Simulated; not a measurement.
# Stack of Nb2NF2 MXene under Ta2N(OH)2 MXene, shifted by two thirds of the diagonal in a perpendicular field

What dipole does a perpendicular field induce in the stack of Nb2NF2 MXene under Ta2N(OH)2 MXene, shifted by two thirds of the diagonal? A positive field points along +c.

Program: an electronic-structure code. Level of theory: plane-wave DFT, LDA, built-in PAW, in the first sound run; inputs show where later runs differ. Results are calculated unless marked as measured.

**1. The structure**

The cell holds 12 atoms: 2 F, 2 Nb, 2 N, 2 H, 2 O and 2 Ta. Its edges and angles: a = 3.117 Å, b = 3.117 Å, c = 58.637 Å, α = 90.0°, β = 90.0°, γ = 120.0°. Regions: layer 1: Nb2NF2 MXene, 5 atoms (2 F, 2 Nb and 1 N); layer 2: Ta2N(OH)2 MXene, 7 atoms (2 H, 2 O, 2 Ta and 1 N). Vacuum lies along c.

**2. Relaxing the slab**

The starting cell is a guess, so the in-plane lattice and the atoms are relaxed first, with the slab cut off from its images along the normal.

Input file input.yaml:

```yaml
crystal:
  lattice:
    - [3.116828, 0.0, 0.0]
    - [-1.558414, 2.6992522272, 0.0]
    - [0.0, 0.0, 58.6372458392]
  atoms:
    - { symbol: F, position: [0.3333333333, 0.6666666667, 0.3820097564] }
    - { symbol: Nb, position: [0.6666666667, 0.3333333333, 0.3992830298], spin: 1.0 }
    - { symbol: "N", position: [0.0, 0.0, 0.4200023071] }
    - { symbol: Nb, position: [0.3333333333, 0.6666666667, 0.4407215843], spin: 1.0 }
    - { symbol: F, position: [0.6666666667, 0.3333333333, 0.4579948577] }
    - { symbol: H, position: [0.0, 0.0, 0.5006298752] }
    - { symbol: O, position: [0.0, 0.0, 0.5173428021] }
    - { symbol: Ta, position: [0.3333333333, 0.6666666667, 0.5380827114], spin: 1.0 }
    - { symbol: "N", position: [0.6666666667, 0.3333333333, 0.5593100594] }
    - { symbol: Ta, position: [0.0, 0.0, 0.5805374074], spin: 1.0 }
    - { symbol: O, position: [0.3333333333, 0.6666666667, 0.6012773168] }
    - { symbol: H, position: [0.3333333333, 0.6666666667, 0.6179902436] }
  periodic: [true, true, false]
magnetization:
  spin_polarized: true
kpoints:
  mp_grid: { grid: [12, 12, 1] }
hamiltonian:
  xc: lda
scf:
  occupations: { method: fermi_dirac, width: 0.05 }
  convergence: { dr2_threshold: 1.0e-09 }
relax:
  f_tol: 0.004
  max_steps: 90
  cell: {}
output:
  write_potential: true
  write_density: true
  volumetric_format: npy
```

Run with:

```
$ dft run input.yaml --threads 4 --pin off --max-ram 12288MiB --backend cpu --events-out ev --progress --plain --runs-dir out
```

Numbers of over 12 decimals in the logs are rounded to 6 here.

Output:

```text
Warning: relax.cell: scf.convergence.dr2_threshold = 1e-9 eV is looser than the 2.11187930788e-10 eV advised for a relaxation that steers and ends on the stress (1e-10 eV for each atom of the cell: 12, times the square of relax.cell.stress_2d_tol = 0.05 N/m over 23.8 Å (the atoms' height at the walk's start and 5 Å past either face), 2.098e-2 GPa, over a crystal's default 0.05). What an SCF threshold leaves in a stress goes as its square root, and in the free energy as the threshold itself, and one threshold admits the most on a small cell: [figures from the program's tests cut] Set scf.convergence.dr2_threshold to 2.11187930788e-10 eV or tighter. [rest of the remark cut]
Engine: dft, x86_64-unknown-linux-gnu
Pseudopotentials: kind: paw
Pseudopotential: F, paw, valence charge 7, recommended cutoff 420 eV (normal), F.paw
Pseudopotential: Nb, paw, valence charge 13, recommended cutoff 420 eV (normal), Nb.paw
Pseudopotential: N, paw, valence charge 5, recommended cutoff 420 eV (normal), N.paw
Pseudopotential: H, paw, valence charge 1, recommended cutoff 420 eV (normal), H.paw
Pseudopotential: O, paw, valence charge 6, recommended cutoff 420 eV (normal), O.paw
Pseudopotential: Ta, paw, valence charge 13, recommended cutoff 420 eV (normal), Ta.paw
Functional definition: SPW92
  exchange = slater_x
  correlation = pw_c
Crystal: 12 atoms, lattice volume = 493.321 Å³
Basis set: ecut = 420 eV, 9579 PW (Γ)
Bands: 59, of which v1, the nominal top of the filled ones, is band 45 counted from 1 (44 counted from 0)
Symmetry: 6 space group operations
Space group: P3m1 (ITA 156), of the structure as read, at distance tolerance 7.9e-5 Å
Magnetic group: BNS 156.49 (UNI 1279), of the structure as read, at distance tolerance 7.9e-5 Å
k-points: 19 of 144 (time reversal used)
Non-local potential: F, projectors of the file, l = 0: 2, l = 1: 2, l = 2: 1
Non-local potential: Nb, projectors of the file, l = 0: 3, l = 1: 2, l = 2: 2, l = 3: 1
Non-local potential: N, projectors of the file, l = 0: 2, l = 1: 2, l = 2: 1
Non-local potential: H, projectors of the file, l = 0: 2, l = 1: 1
Non-local potential: O, projectors of the file, l = 0: 2, l = 1: 2, l = 2: 1
Non-local potential: Ta, projectors of the file, l = 0: 3, l = 1: 2, l = 2: 2, l = 3: 1
PAW form: soft (Blöchl's): semilocal exchange-correlation on the pseudo side does not see the compensation charge
PAW frozen core: F, regenerated for the run's functional, and the local potential with it (the file was generated under x = pbe(κ = 0.804, μ = 0.219515), c = pbe(β = 0.066725))
PAW frozen core: Nb, regenerated for the run's functional, and the local potential with it (the file was generated under x = pbe(κ = 0.804, μ = 0.219515), c = pbe(β = 0.066725))
PAW frozen core: N, regenerated for the run's functional, and the local potential with it (the file was generated under x = pbe(κ = 0.804, μ = 0.219515), c = pbe(β = 0.066725))
PAW frozen core: O, regenerated for the run's functional, and the local potential with it (the file was generated under x = pbe(κ = 0.804, μ = 0.219515), c = pbe(β = 0.066725))
PAW frozen core: Ta, regenerated for the run's functional, and the local potential with it (the file was generated under x = pbe(κ = 0.804, μ = 0.219515), c = pbe(β = 0.066725))
PAW one-centre angular grid: F, 110 points (default); XC on 64 Gauss nodes
PAW one-centre angular grid: Nb, 590 points (default); XC on 64 Gauss nodes
PAW one-centre angular grid: N, 110 points (default); XC on 64 Gauss nodes
PAW one-centre angular grid: H, 110 points (default); XC on 64 Gauss nodes
PAW one-centre angular grid: O, 110 points (default); XC on 64 Gauss nodes
PAW one-centre angular grid: Ta, 590 points (default); XC on 64 Gauss nodes
Starting moments: Σ|m| = 4 μB on 4 of 12 sites
Initial wavefunctions: pseudopotential atomic-orbital guess
Functional: x = slater, c = lda
SCF iter   1: F=—  HF=-31741.040796 eV  |F-HF|=—  |Δ(HF+E_count)|=         —  Δρ=3.96e-2 (↑3.96e-2 ↓3.59e-2)  dr2=4.48e1  dr2_m=2.09e-1  M=1.893 μB ∫|m|=1.932 μB  β_m=0.30  ethr=3.10e-3  ⟨swp⟩=14.1  Hψ=15685  notcnv=0  defer=8
Mixer restart at iter 1: flushing history
preconditioner: auto → LDOS  [metal: Δε(μ)=0.033 eV  Ē_g=11.130 eV  σ=0.050 eV  W_gap=0.16  n_scr=38 (ndim 8)  ℏωp=11.8 eV  f_vac=0.719  D(μ)=5.96/eV (n_scr^D=26)]
spin=Collinear: LDOS preconditioning applied to the charge; magnetization (m = ρ↑ − ρ↓) channel mixes plain (no charge-response kernel on spin).
SCF iter   2: F=—  HF=-31735.396884 eV  |F-HF|=—  |Δ(HF+E_count)|=    5.64e0  Δρ=2.67e-2 (↑2.67e-2 ↓2.41e-2)  dr2=2.14e1  dr2_m=1.16e-1  M=1.771 μB ∫|m|=1.808 μB  β_m=0.54  ethr=3.10e-3  ⟨swp⟩=4.2  Hψ=5084  notcnv=0  defer=126
SCF iter   3: F=—  HF=-31731.529525 eV  |F-HF|=—  |Δ(HF+E_count)|=    3.87e0  Δρ=7.75e-3 (↑7.75e-3 ↓6.51e-3)  dr2=1.19e1  dr2_m=2.42e-2  M=1.230 μB ∫|m|=1.250 μB  β_m=0.61  ethr=3.10e-3  ⟨swp⟩=8.1  Hψ=7178  notcnv=0  defer=133
SCF iter   4: F=—  HF=-31731.444693 eV  |F-HF|=—  |Δ(HF+E_count)|=   8.48e-2  Δρ=4.84e-3 (↑4.84e-3 ↓3.74e-3)  dr2=8.42e0  dr2_m=1.44e-2  M=1.099 μB ∫|m|=1.119 μB  β_m=0.74  ethr=3.10e-3  ⟨swp⟩=4.7  Hψ=3187  notcnv=0  defer=91
SCF iter   5: F=—  HF=-31731.352753 eV  |F-HF|=—  |Δ(HF+E_count)|=   9.19e-2  Δρ=1.70e-3 (↑1.70e-3 ↓1.32e-3)  dr2=1.30e0  dr2_m=3.39e-3  M=0.804 μB ∫|m|=0.821 μB  β_m=0.78  ethr=3.10e-3  ⟨swp⟩=5.0  Hψ=4076  notcnv=0  defer=103
SCF iter   6: F=—  HF=-31731.347312 eV  |F-HF|=—  |Δ(HF+E_count)|=   5.44e-3  Δρ=6.53e-4 (↑6.33e-4 ↓6.53e-4)  dr2=2.73e-2  dr2_m=9.20e-4  M=0.606 μB ∫|m|=0.619 μB  β_m=0.85  ethr=1.44e-3  ⟨swp⟩=4.1  Hψ=3210  notcnv=0  defer=98
SCF iter   7: F=—  HF=-31731.363245 eV  |F-HF|=—  |Δ(HF+E_count)|=         —  Δρ=1.07e-3 (↑1.02e-3 ↓1.07e-3)  dr2=6.07e-3  dr2_m=4.49e-3  M=0.347 μB ∫|m|=0.353 μB  β_m=0.85  ethr=3.03e-5  ⟨swp⟩=4.6  Hψ=5167  notcnv=0  defer=85
SCF iter   8: F=—  HF=-31731.362652 eV  |F-HF|=—  |Δ(HF+E_count)|=   5.92e-4  Δρ=5.88e-4 (↑5.88e-4 ↓5.84e-4)  dr2=5.17e-4  dr2_m=1.51e-3  M=0.245 μB ∫|m|=0.249 μB  β_m=0.92  ethr=6.74e-6  ⟨swp⟩=3.6  Hψ=4825  notcnv=0  defer=82
SCF iter   9: F=—  HF=-31731.363343 eV  |F-HF|=—  |Δ(HF+E_count)|=   6.91e-4  Δρ=3.28e-4 (↑3.11e-4 ↓3.28e-4)  dr2=5.62e-4  dr2_m=3.40e-4  M=0.133 μB ∫|m|=0.135 μB  β_m=0.90  ethr=5.74e-7  ⟨swp⟩=3.8  Hψ=5251  notcnv=0  defer=82
SCF iter  10: F=—  HF=-31731.363440 eV  |F-HF|=—  |Δ(HF+E_count)|=   9.69e-5  Δρ=1.62e-4 (↑1.61e-4 ↓1.62e-4)  dr2=1.07e-4  dr2_m=9.30e-5  M=0.067 μB ∫|m|=0.071 μB  β_m=0.91  ethr=5.74e-7  ⟨swp⟩=3.1  Hψ=4739  notcnv=0  defer=82
[...]
iter 1 solved again at ethr=4.71e-7 eV; its pass at ethr=3.10e-3 eV (dr2=4.24e-4 eV) is discarded
SCF iter   1: F=—  HF=-31734.054304 eV  |F-HF|=—  |Δ(HF+E_count)|=         —  Δρ=2.64e-5 (↑2.64e-5 ↓2.64e-5)  dr2=1.74e-6  dr2_m=5.07e-14  M=0.000 μB ∫|m|=0.000 μB  β_m=0.65  ethr=4.71e-7  ⟨swp⟩=6.9  Hψ=27012  notcnv=0
spin=Collinear: LDOS preconditioning applied to the charge; magnetization (m = ρ↑ − ρ↓) channel mixes plain (no charge-response kernel on spin).
SCF iter   2: F=—  HF=-31734.054789 eV  |F-HF|=—  |Δ(HF+E_count)|=   4.86e-4  Δρ=9.14e-6 (↑9.14e-6 ↓9.14e-6)  dr2=3.25e-7  dr2_m=6.03e-14  M=-0.000 μB ∫|m|=0.000 μB  β_m=0.52  ethr=1.93e-9  ⟨swp⟩=4.9  Hψ=6709  notcnv=0
SCF iter   3: F=—  HF=-31734.054978 eV  |F-HF|=—  |Δ(HF+E_count)|=   1.89e-4  Δρ=4.48e-6 (↑4.48e-6 ↓4.48e-6)  dr2=1.13e-7  dr2_m=6.33e-14  M=-0.000 μB ∫|m|=0.000 μB  β_m=0.66  ethr=3.61e-10  ⟨swp⟩=3.6  Hψ=3962  notcnv=0
SCF iter   4: F=—  HF=-31734.055092 eV  |F-HF|=—  |Δ(HF+E_count)|=   1.15e-4  Δρ=1.05e-6 (↑1.05e-6 ↓1.05e-6)  dr2=2.43e-8  dr2_m=9.06e-14  M=-0.000 μB ∫|m|=0.000 μB  β_m=0.64  ethr=1.26e-10  ⟨swp⟩=3.1  Hψ=3345  notcnv=0
SCF iter   5: F=—  HF=-31734.055109 eV  |F-HF|=—  |Δ(HF+E_count)|=   1.68e-5  Δρ=1.43e-7 (↑1.43e-7 ↓1.40e-7)  dr2=1.35e-9  dr2_m=4.21e-14  M=-0.000 μB ∫|m|=0.000 μB  β_m=0.74  ethr=2.70e-11  ⟨swp⟩=3.2  Hψ=3514  notcnv=0
SCF iter   6: F=-31734.055109 eV  HF=-31734.055109 eV  |F-HF|=2.06e-8  |Δ(HF+E_count)|=   1.42e-7  Δρ=8.16e-8 (↑8.03e-8 ↓8.16e-8)  dr2=4.45e-10  dr2_m=1.54e-14  M=-0.000 μB ∫|m|=0.000 μB  ethr=1.11e-12  ⟨swp⟩=18.6  Hψ=20342  notcnv=0
the starting moments were not kept: the SCF closed with an absolute magnetisation of 7.5e-8 μB, where they sum to 4 μB in size (4 sites). That is at most 0.1 of that sum. Measured as dr2_m measures the in/out step, that magnetisation stands 8.9e-16 eV from none, at or under the dr2_threshold of 1.0e-9 eV: it is no larger than a step whose dr2_m would equal this threshold.
SCF 22 converged in 6 iterations: F = -31734.055109 eV  dr2 = 4.45e-10
relax step  22: F+E_penalty+E_count = -31734.05510945 eV  Δ(F+E_penalty+E_count) = -3.128e-3 eV  max|allowed force component| = 5.625e-4 eV/Å  Δτ_max = 0.0000 Å  P = +0.021 N/m  Ω = 524.535 Å³  fix = [c, alpha, beta]  reactions: c +0.000 N/m  stress off target by 2.11e-2 N/m on what of the cell is left free  SCF on the basis re-selected at this cell (its energy is not comparable with the rows above)  (6 SCF iters)
basis re-selected at this cell: Δ(F+E_penalty+E_count) = -3.128e-3 eV, ΔP = +0.022 N/m vs the last step (what re-selecting the basis moved, of the pressure what is left beyond the Pulay correction that the steps carried, after the strain that the cell walked since its last selection, with what the two solves' SCF thresholds leave and, on support functions, any second-order correction that the steps lacked; it is no m [...]
WARN: The output density's exchange-correlation potential varies sharply where the density is thin. Do not read a vacuum level from v_tot or v_xc, or from such a field of the output density. On a cell that repeats whose density bears no net charge and no dipole along the vacuum's axis use v_es (v_loc + v_h of the components); under efield.dipole_correction with no amplitude use v_es + v_field, which holds any externa [...]
SCF converged after 6 iterations
Magnetization: -0.0000 μB (45.0000 up, 45.0000 down)
Absolute magnetization: 0.0000 μB (∫|ρ↑−ρ↓|, with the PAW one-centre terms)
Spin contamination: 0.0000 ħ² per cell (⟨S²⟩ above its minimum at these occupations)
Per-site moments (μB) at R_I (Å): [(4.371972740868371e-9, 0.927036), (-3.7904396988319224e-9, 0.874143), (4.488652122683787e-9, 0.863711), (-1.7772045175566082e-9, 0.863711), (4.5285156420111615e-9, 0.940554), (8.616220380286912e-11, 0.405926), (5.90535203701438e-9, 0.405926), (1.200355670644093e-9, 0.876368), (-2.4272544659662133e-9, 0.874823), (-1.192607127037629e-9, 0.874823), (9.405233390714244e-10, 0.407721), (3.714107302817496e-10, 0.407721)]
Free energy (F): -31734.055109 eV
Harris-Foulkes:  -31734.055109 eV  (|F-HF|=2.06e-8)
Internal energy: -31734.023717 eV  (E = F + TS)
E sigma→0 (E₀):  -31734.039413 eV
Entropy (-TS):   -0.031392 eV (-2.616 meV/atom)
Fermi energy:    -3.421656 eV
--- Per-component energies (eV) ---
  E_band       = -2194.992554
  E_kinetic    = 2591.205421
  E_local      = -845531.934177  (includes V_loc(G=0)·N_el)
  E_nonlocal   = 641.944652
  E_hartree    = 421107.975663
  E_xc         = -1223.451553
  E_vxc        = -1401.265395  (∫ρ·V_xc dr)
  E_paw        = -23138.060606  (= ΣΔE_a)
  E_vpaw       = -710.913829  (= ΣTr[D̂ρ^β])
  E_aug_tail   = 0.007390  (compensation charges beyond the density's cutoff)
  E_ewald      = 413816.339863
  E_core_change = 1.949629  (= ΣΔE_core)
  E_smearing   = -0.031392  (= −TS)
  E_closure    = 0.000000  (closes the sum)
  Σ components = -31734.055109   (vs F -31734.055109, Δ=0.00e0)
--- Forces (eV/Å), atoms counted from 1 ---
  atom   1  F      0.00000000    -0.00000000     0.00045342
  atom   2  Nb    -0.00000000     0.00000000    -0.00003372
  atom   3  N      0.00000000     0.00000000     0.00027651
  atom   4  Nb     0.00000000    -0.00000000     0.00001498
  atom   5  F     -0.00000000     0.00000000     0.00020642
  atom   6  H      0.00000000    -0.00000000     0.00041271
  atom   7  O      0.00000000    -0.00000000     0.00000705
  atom   8  Ta    -0.00000000     0.00000000     0.00024802
  atom   9  N      0.00000000     0.00000000     0.00025268
  atom  10  Ta     0.00000000    -0.00000000    -0.00037438
  atom  11  O      0.00000000     0.00000000     0.00047111
  atom  12  H      0.00000000     0.00000000     0.00032319
  max |Σ_I F_I| component: 2.26e-3 eV/Å
--- 2D stress c σ (N/m, compression-positive) ---
        0.021100      -0.000000      -0.000000
        0.000000       0.021100      -0.000000
       -0.000000      -0.000000       0.000000
  P = ½ c Tr σ = 0.0211 N/m
--- Band table (eV; the first three rows and the last of 38) ---
  k-point 0 ↑: bands = [... 41 lower, -5.9021, -5.7411, -5.7411, -4.2198, -3.8877, -3.7368, -3.5343, -3.4098, ... 10 higher]
  k-point 1 ↑: bands = [... 41 lower, -5.9111, -5.7691, -5.5475, -4.0563, -3.7970, -3.6582, -3.3707, -3.1385, ... 10 higher]
  k-point 2 ↑: bands = [... 41 lower, -6.3165, -5.3935, -5.0507, -3.9509, -3.9183, -3.4050, -3.1207, -2.9242, ... 10 higher]
  k-point 18 ↓: bands = [... 41 lower, -5.1266, -5.0574, -4.9534, -4.9312, -4.3876, -1.9057, -1.7234, -1.5996, ... 10 higher]
  the weakly bound empty levels are not read free of the cell's end (no_gap_told)
--- Relaxed structure (20 steps of the walk, 18 accepted, 2 SCFs on fresh bases) ---
  F+E_penalty+E_count = -31734.05510945 eV   max|allowed force component| = 5.625e-4 eV/Å   (the final SCF, on the basis selected at the relaxed cell)
  cell:  # Å, volume = 524.5351 Å³
    - [3.213921, 0, 0]
    - [-1.606960, 2.783337, 0]
    - [0, 0, 58.6372458392]
  atoms:
    - { symbol: F, position: [0.333333, 0.666667, 0.392949] }
    - { symbol: Nb, position: [0.666667, 0.333333, 0.414571] }
    - { symbol: N, position: [2.3354786056965093e-17, -1.7989724937592823e-17, 0.432027] }
    - { symbol: Nb, position: [0.333333, 0.666667, 0.448571] }
    - { symbol: F, position: [0.666667, 0.333333, 0.472656] }
    - { symbol: H, position: [-3.7217225030427466e-17, -1.7989724937611562e-17, 0.495254] }
    - { symbol: O, position: [-3.6976034214147475e-17, -1.7989724937611568e-17, 0.512036] }
    - { symbol: Ta, position: [0.333333, 0.666667, 0.532955] }
    - { symbol: N, position: [0.666667, 0.333333, 0.550600] }
    - { symbol: Ta, position: [-6.175277067065645e-17, -1.7989724937611512e-17, 0.568114] }
    - { symbol: O, position: [0.333333, 0.666667, 0.589297] }
    - { symbol: H, position: [0.333333, 0.666667, 0.606153] }
```

Wall time 13 min (4 threads of Intel Xeon Platinum 8375C at 2.90GHz (Ice Lake), shared host); peak memory 1.6 GiB.

The steps of the relaxation:

```
step  energy less that of the first step (eV)  largest force component (eV/Å)  volume (Å³)
   1                                   0.0000                          5.9967       493.32
   2                                  -2.0333                          1.5463       489.17
   3                                  -1.7558                          3.8654       518.13
   4                                  -2.4568                          0.3939       512.79
   5                                  -2.4959                          0.3094       517.97
   6                                  -2.5254                          0.2149       520.74
   7                                  -2.5737                          0.2175       521.80
   8                                  -2.6203                          0.2501       522.64
   9                                  -2.6331                          0.3153       522.44
  10                                  -2.6375                          0.0658       522.40
  11                                  -2.6374                          0.0674       522.45
  12                                  -2.6383                          0.0366       522.25
  13                                  -2.6392                          0.0104       521.97
  14                                  -2.6391                          0.0048       522.07
  15                                  -2.6391                          0.0085       522.13
  16                                  -2.6391                          0.0035       522.13
 17*                                  -2.6901                          0.0057       522.13
  18                                  -2.6858                          0.0852       525.90
  19                                  -2.6885                          0.0060       524.49
  20                                  -2.6885                          0.0050       524.54
  21                                  -2.6885                          0.0006       524.54
 22*                                  -2.6916                          0.0006       524.54
```

Relaxation steps marked * repeat the geometry before them on a plane-wave basis chosen anew for their cell, so energy and pressure can jump there. Relaxation steps 3, 11 were tried and not accepted.

The run keeps the 6 symmetry operations that it works with, so distortions that break them were not tested.

| cell as run | before | after | change |
| --- | --- | --- | --- |
| a (Å) | 3.117 | 3.214 | +3.1 % |
| b (Å) | 3.117 | 3.214 | +3.1 % |

The atoms that moved most (Å, along periodic axes as changes of fractional coordinates times the final cell, across vacuum about the mean position):

```csv
atom,dx,dy,dz,length
Nb2,0.000,0.000,0.896,0.896
F5,0.000,0.000,0.860,0.860
Ta10,0.000,0.000,-0.729,0.729
N3,0.000,0.000,0.705,0.705
O11,0.000,0.000,-0.703,0.703
H12,0.000,0.000,-0.694,0.694
F1,0.000,0.000,0.641,0.641
N9,0.000,0.000,-0.511,0.511
```

This step gave:

| Item | Value |
| --- | --- |
| energy at zero smearing | -31734.0394 eV |

The lattice constant a goes from 3.117 to 3.214 Å.

(Continued in part 2 of 4.)

[Logs are printed without paths, hosts, clocks, repeated set-up lines and the standing remarks that a program may print on its own settings, such as how far it seeks lower states.]

[Hosts, paths, dates, database ids (printed as entryN), source tags and the programs' standing remarks are cut or masked in the printed files.]

[Maps of the electrostatic potential energy from the program leave out the sawtooth potential of an applied field or a dipole correction, so their vacuum need not be flat; planar profiles and work functions include it.]
